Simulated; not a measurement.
# Pd(111) / 3 × (3 Al(111), 3 Pd(111)) / Pd(111): do interface resistances add?, part 2 of 2

Aim: resistance against the number of bilayers, first Pd(111) / 3 × (3 Al(111), 3 Pd(111)) / Pd(111).

unnamed code; plane-wave DFT, PBE, PAW files; ballistic transport by layer matching (Landauer), zero bias.

So far. Step 2 (With 3 films): The lead's potential steps by 9.2 meV from period to period, small in itself. The program estimates the junction's conductance to 7.1 % from the k-mesh, 3.3 % from the leads' distance from neutral and 13 % from their steps.

## Step 3: With 4 films, bilayers 4

The stack now holds 4 films; the k-mesh follows the cell, and the energies span -0.27 to 0.27 eV.

System of this step: Pd(111) / 4 × (3 Al(111), 3 Pd(111)) / Pd(111). The cell holds 29 atoms: 17 Pd and 12 Al. Cell: a = 2.751 Å, b = 2.751 Å, c = 68.569 Å, α = 88.9°, β = 91.1°, γ = 120.0°. It derives from Pd and Al. Regions: lead, 8 atoms (8 Pd); films, 21 atoms (12 Al and 9 Pd). The structure is stacked along c, and the current runs across the ab planes.

Input file input.yaml:

```yaml
crystal:
  lattice:
    - [2.7505039575, 0.0, 0.0]
    - [-1.3752519787, 2.3820063004, 0.0]
    - [-1.3752519787, 0.7940021001, 68.550527758]
  atoms:
    - { symbol: Pd, position: [0.0054601502, 0.9945398498, 0.0163804507] }
    - { symbol: Pd, position: [0.349713784, 0.650286216, 0.049141352] }
    - { symbol: Pd, position: [0.6939674178, 0.3060325822, 0.0819022534] }
    - { symbol: Pd, position: [0.0382210516, 0.9617789484, 0.1146631547] }
    - { symbol: Al, position: [0.3831682112, 0.6168317888, 0.1495046336] }
    - { symbol: Al, position: [0.7288088967, 0.2711911033, 0.18642669] }
    - { symbol: Al, position: [0.0744495822, 0.9255504178, 0.2233487465] }
    - { symbol: Pd, position: [0.4193967418, 0.5806032582, 0.2581902253] }
    - { symbol: Pd, position: [0.7636503756, 0.2363496244, 0.2909511267] }
    - { symbol: Pd, position: [0.1079040093, 0.8920959907, 0.323712028] }
    - { symbol: Al, position: [0.452851169, 0.547148831, 0.3585535069] }
    - { symbol: Al, position: [0.7984918544, 0.2015081456, 0.3954755633] }
    - { symbol: Al, position: [0.1441325399, 0.8558674601, 0.4323976198] }
    - { symbol: Pd, position: [0.4890796996, 0.5109203004, 0.4672390987] }
    - { symbol: Pd, position: [0.8333333333, 0.1666666667, 0.5] }
    - { symbol: Pd, position: [0.1775869671, 0.8224130329, 0.5327609013] }
    - { symbol: Al, position: [0.5225341267, 0.4774658733, 0.5676023802] }
    - { symbol: Al, position: [0.8681748122, 0.1318251878, 0.6045244367] }
    - { symbol: Al, position: [0.2138154977, 0.7861845023, 0.6414464931] }
    - { symbol: Pd, position: [0.5587626573, 0.4412373427, 0.676287972] }
    - { symbol: Pd, position: [0.9030162911, 0.0969837089, 0.7090488733] }
    - { symbol: Pd, position: [0.2472699249, 0.7527300751, 0.7418097747] }
    - { symbol: Al, position: [0.5922170845, 0.4077829155, 0.7766512535] }
    - { symbol: Al, position: [0.93785777, 0.06214223, 0.81357331] }
    - { symbol: Al, position: [0.2834984555, 0.7165015445, 0.8504953664] }
    - { symbol: Pd, position: [0.6284456151, 0.3715543849, 0.8853368453] }
    - { symbol: Pd, position: [0.9726992489, 0.0273007511, 0.9180977466] }
    - { symbol: Pd, position: [0.3169528827, 0.6830471173, 0.950858648] }
    - { symbol: Pd, position: [0.6612065164, 0.3387934836, 0.9836195493] }
kpoints:
  mp_grid: { grid: [16, 16, 1] }
hamiltonian:
  xc: pbe
scf:
  occupations: { method: fermi_dirac, width: 0.1 }
output:
  transmission:
    leads: [[0, 1]]
    kmesh: [30, 30]
    e_range: [-0.27, 0.27]
    de: 0.036
  write_potential: true
  write_density: true
  volumetric_format: npy
```

Launch:

```bash
$ dft run input.yaml --threads 4 --pin off --max-ram 8192MiB --backend cpu --events-out ev --progress --plain --runs-dir out
```

Numbers of over 12 decimals in the logs are rounded to 6 here.

What it wrote:

```text
[...]
Crystal: 29 atoms, lattice volume = 449.124 Å³
Basis set: ecut = 420 eV, 8791 PW (Γ)
Bands: 206, of which v1, the nominal top of the filled ones, is band 171 counted from 1 (170 counted from 0)
Symmetry: 4 space group operations
k-points: 73 of 256
[...]
--- Transmission ---
  basis      : 55 plane waves across, 98 finite elements along
  points     : 241, standing for a mesh of 30 x 30
[...]
filled         : 34.8 meV over the level at which it is neutral
    channels       : 1.214444e0 a spin
[...]
slowest decay  : 0.1264 /Å at (0.3667, 0.2667)
  junction   : crystal 0 to crystal 0, 0.70 to 67.00 Å
    transmission   : 4.128632e-1 a spin
[...]
resistance     : 1.2894e-3 Ω µm² beyond half of each lead's own
[key lines of the parts left out:]
SCF converged after 10 iterations
Free energy (F): -124992.232969 eV
Fermi energy:    14.570902 eV
```

Run time: 7.5 min. Hardware: 4 threads of Arm Neoverse V2, shared host; peak memory 4.9 GiB.

This step gave:

```
free energy                                                                : -124992.2330 eV
energy at zero smearing                                                    : -124991.7610 eV
Fermi energy                                                               : 14.57 eV
step of the lead's potential                                               : 9.3 meV
conductance of the junction                                                : 5.19e14 S/m²
junction conductance per cell                                              : 0.4386 G₀
estimated errors of the junction's conductance                             : 0, 5.1, 7.3, 13.9, 4.1 % (energy step, band edges, k-mesh, leads' steps, distance from neutral)
area resistance that the stack adds (contact term taken off, spin by spin) : 1.289 fΩ m²
```

Per spin. Transmission, zone mean against energy, zero at the Fermi level:

| energy (eV) | transmission, zone mean |
| --- | --- |
| -0.270 | 0.452 |
| -0.234 | 0.434 |
| -0.198 | 0.460 |
| -0.162 | 0.554 |
| -0.126 | 0.525 |
| -0.090 | 0.529 |
| -0.054 | 0.468 |
| -0.018 | 0.437 |
| 0.018 | 0.413 |
| 0.054 | 0.420 |
| 0.090 | 0.425 |
| 0.126 | 0.426 |
| 0.162 | 0.422 |
| 0.198 | 0.386 |
| 0.234 | 0.370 |
| 0.270 | 0.376 |

The conductance of the junction is 5.2e14 S/m², 3.7 % under the 5.4e14 S/m² of the last finished run, within the error estimates, leads' steps apart, of 7.1 and 7.3 %. The estimate from the leads' steps, 14 %, is larger still.

## Step 4: With 5 films, bilayers 5

The stack now holds 5 films; the k-mesh follows the cell, and the energies span -0.27 to 0.27 eV.

System of this step: Pd(111) / 5 × (3 Al(111), 3 Pd(111)) / Pd(111). The cell holds 35 atoms: 20 Pd and 15 Al. Cell: a = 2.751 Å, b = 2.751 Å, c = 82.896 Å, α = 89.0°, β = 91.0°, γ = 120.0°. It derives from Pd and Al. Regions: lead, 8 atoms (8 Pd); films, 27 atoms (15 Al and 12 Pd). The structure is stacked along c, and the current runs across the ab planes.

Input file input.yaml:

```yaml
crystal:
  lattice:
    - [2.7505039575, 0.0, 0.0]
    - [-1.3752519787, 2.3820063004, 0.0]
    - [-1.3752519787, 0.7940021001, 82.8809383511]
  atoms:
    - { symbol: Pd, position: [0.0045160707, 0.9954839293, 0.0135482122] }
    - { symbol: Pd, position: [0.3468815455, 0.6531184545, 0.0406446365] }
    - { symbol: Pd, position: [0.6892470203, 0.3107529797, 0.0677410609] }
    - { symbol: Pd, position: [0.0316124951, 0.9683875049, 0.0948374853] }
    - { symbol: Al, position: [0.3745515826, 0.6254484174, 0.1236547479] }
    - { symbol: Al, position: [0.7180642829, 0.2819357171, 0.1541928487] }
    - { symbol: Al, position: [0.0615769832, 0.9384230168, 0.1847309496] }
    - { symbol: Pd, position: [0.4045160707, 0.5954839293, 0.2135482122] }
    - { symbol: Pd, position: [0.7468815455, 0.2531184545, 0.2406446365] }
    - { symbol: Pd, position: [0.0892470203, 0.9107529797, 0.2677410609] }
    - { symbol: Al, position: [0.4321861078, 0.5678138922, 0.2965583235] }
    - { symbol: Al, position: [0.7756988081, 0.2243011919, 0.3270964244] }
    - { symbol: Al, position: [0.1192115084, 0.8807884916, 0.3576345252] }
    - { symbol: Pd, position: [0.4621505959, 0.5378494041, 0.3864517878] }
    - { symbol: Pd, position: [0.8045160707, 0.1954839293, 0.4135482122] }
    - { symbol: Pd, position: [0.1468815455, 0.8531184545, 0.4406446365] }
    - { symbol: Al, position: [0.489820633, 0.510179367, 0.4694618991] }
    - { symbol: Al, position: [0.8333333333, 0.1666666667, 0.5] }
    - { symbol: Al, position: [0.1768460336, 0.8231539664, 0.5305381009] }
    - { symbol: Pd, position: [0.5197851212, 0.4802148788, 0.5593553635] }
    - { symbol: Pd, position: [0.8621505959, 0.1378494041, 0.5864517878] }
    - { symbol: Pd, position: [0.2045160707, 0.7954839293, 0.6135482122] }
    - { symbol: Al, position: [0.5474551583, 0.4525448417, 0.6423654748] }
    - { symbol: Al, position: [0.8909678585, 0.1090321415, 0.6729035756] }
    - { symbol: Al, position: [0.2344805588, 0.7655194412, 0.7034416765] }
    - { symbol: Pd, position: [0.5774196464, 0.4225803536, 0.7322589391] }
    - { symbol: Pd, position: [0.9197851212, 0.0802148788, 0.7593553635] }
    - { symbol: Pd, position: [0.2621505959, 0.7378494041, 0.7864517878] }
    - { symbol: Al, position: [0.6050896835, 0.3949103165, 0.8152690504] }
    - { symbol: Al, position: [0.9486023838, 0.0513976162, 0.8458071513] }
    - { symbol: Al, position: [0.292115084, 0.707884916, 0.8763452521] }
    - { symbol: Pd, position: [0.6350541716, 0.3649458284, 0.9051625147] }
    - { symbol: Pd, position: [0.9774196464, 0.0225803536, 0.9322589391] }
    - { symbol: Pd, position: [0.3197851212, 0.6802148788, 0.9593553635] }
    - { symbol: Pd, position: [0.6621505959, 0.3378494041, 0.9864517878] }
kpoints:
  mp_grid: { grid: [16, 16, 1] }
hamiltonian:
  xc: pbe
scf:
  occupations: { method: fermi_dirac, width: 0.1 }
output:
  transmission:
    leads: [[0, 1]]
    kmesh: [30, 30]
    e_range: [-0.27, 0.27]
    de: 0.036
  write_potential: true
  write_density: true
  volumetric_format: npy
```

What it wrote:

```text
[...]
Crystal: 35 atoms, lattice volume = 543.013 Å³
Basis set: ecut = 420 eV, 10639 PW (Γ)
Bands: 243, of which v1, the nominal top of the filled ones, is band 203 counted from 1 (202 counted from 0)
Symmetry: 4 space group operations
k-points: 73 of 256
[...]
--- Transmission ---
  basis      : 55 plane waves across, 119 finite elements along
  points     : 241, standing for a mesh of 30 x 30
[...]
filled         : 34.5 meV over the level at which it is neutral
    channels       : 1.214444e0 a spin
[...]
slowest decay  : 0.1261 /Å at (0.3667, 0.2667)
  junction   : crystal 0 to crystal 0, 0.70 to 81.33 Å
    transmission   : 4.341912e-1 a spin
[...]
resistance     : 1.3023e-3 Ω µm² beyond half of each lead's own
[key lines of the parts left out:]
SCF converged after 10 iterations
Free energy (F): -147524.206429 eV
Fermi energy:    14.389155 eV
```

Wall time 13 min (4 threads); peak memory 6.7 GiB.

This step gave:

```
free energy                                                                : -147524.2064 eV
energy at zero smearing                                                    : -147523.6566 eV
Fermi energy                                                               : 14.39 eV
step of the lead's potential                                               : 9.2 meV
estimated errors of the lead's conductance                                 : 0, 2.6, 10.9 % (band edges, k-mesh, distance from neutral)
lead conductance per cell                                                  : 1.325 G₀
conductance of the junction                                                : 5.15e14 S/m²
junction conductance per cell                                              : 0.4358 G₀
estimated errors of the junction's conductance                             : 0.3, 4.4, 7.5, 23.7, 3.7 % (energy step, band edges, k-mesh, leads' steps, distance from neutral)
area resistance that the stack adds (contact term taken off, spin by spin) : 1.302 fΩ m²
```

Per spin. Table of transmission, zone mean by energy, zero at the Fermi level:

| energy (eV) | transmission, zone mean |
| --- | --- |
| -0.270 | 0.421 |
| -0.234 | 0.431 |
| -0.198 | 0.464 |
| -0.162 | 0.540 |
| -0.126 | 0.504 |
| -0.090 | 0.502 |
| -0.054 | 0.477 |
| -0.018 | 0.424 |
| 0.018 | 0.434 |
| 0.054 | 0.421 |
| 0.090 | 0.434 |
| 0.126 | 0.413 |
| 0.162 | 0.399 |
| 0.198 | 0.381 |
| 0.234 | 0.367 |
| 0.270 | 0.373 |

The conductance of the junction is 5.2e14 S/m², 0.64 % under the 5.2e14 S/m² of the last finished run, within the error estimates, leads' steps apart, of 7.3 and 7.5 %. The estimate from the leads' steps, 24 %, is larger still.

## Step 5: Cost and result by level

Times are for 4 threads of Arm Neoverse V2, shared host. The series side by side:

| no. | bilayers | area resistance that the stack adds (contact term taken off, spin by spin) (fΩ m²) | conductance of the junction (S/m²) | time | memory (GiB) |
| --- | --- | --- | --- | --- | --- |
| 1 | 3 | 1.218 | 5.39e14 | 8.4 min | 3.2 |
| 2 | 4 | 1.289 | 5.19e14 | 7.5 min | 4.9 |
| 3 | 5 | 1.302 | 5.15e14 | 13 min | 6.7 |

## Step 6: Outcome

```yaml
area_resistance_3_films: 1.22 fΩ m²
area_resistance_4_films: 1.29 fΩ m²
area_resistance_5_films: 1.30 fΩ m²
```

**Reading.** The stack adds 1.2 fΩ m² with 3 films and 1.3 fΩ m² with 5. From 4 films on no step exceeds the two runs' error estimates together, so further interfaces add little that these runs resolve. Atoms sit on ideal sites and aren't relaxed. The program's estimate of the error from the leads' steps alone runs to 24 %, although the steps are small; only longer leads would test it. Al(111) is compressed by 3.9 % in plane to fit Pd(111), at its own atomic volume. 1 further run is left out: refused by the program, or repeats without effect or without named leads.

[Logs are printed without paths, hosts, clocks, repeated set-up lines and the standing remarks that a program may print on its own settings, such as how far it seeks lower states.]

[Hosts, paths, dates, database ids (printed as entryN), source tags and the programs' standing remarks are cut or masked in the printed files.]
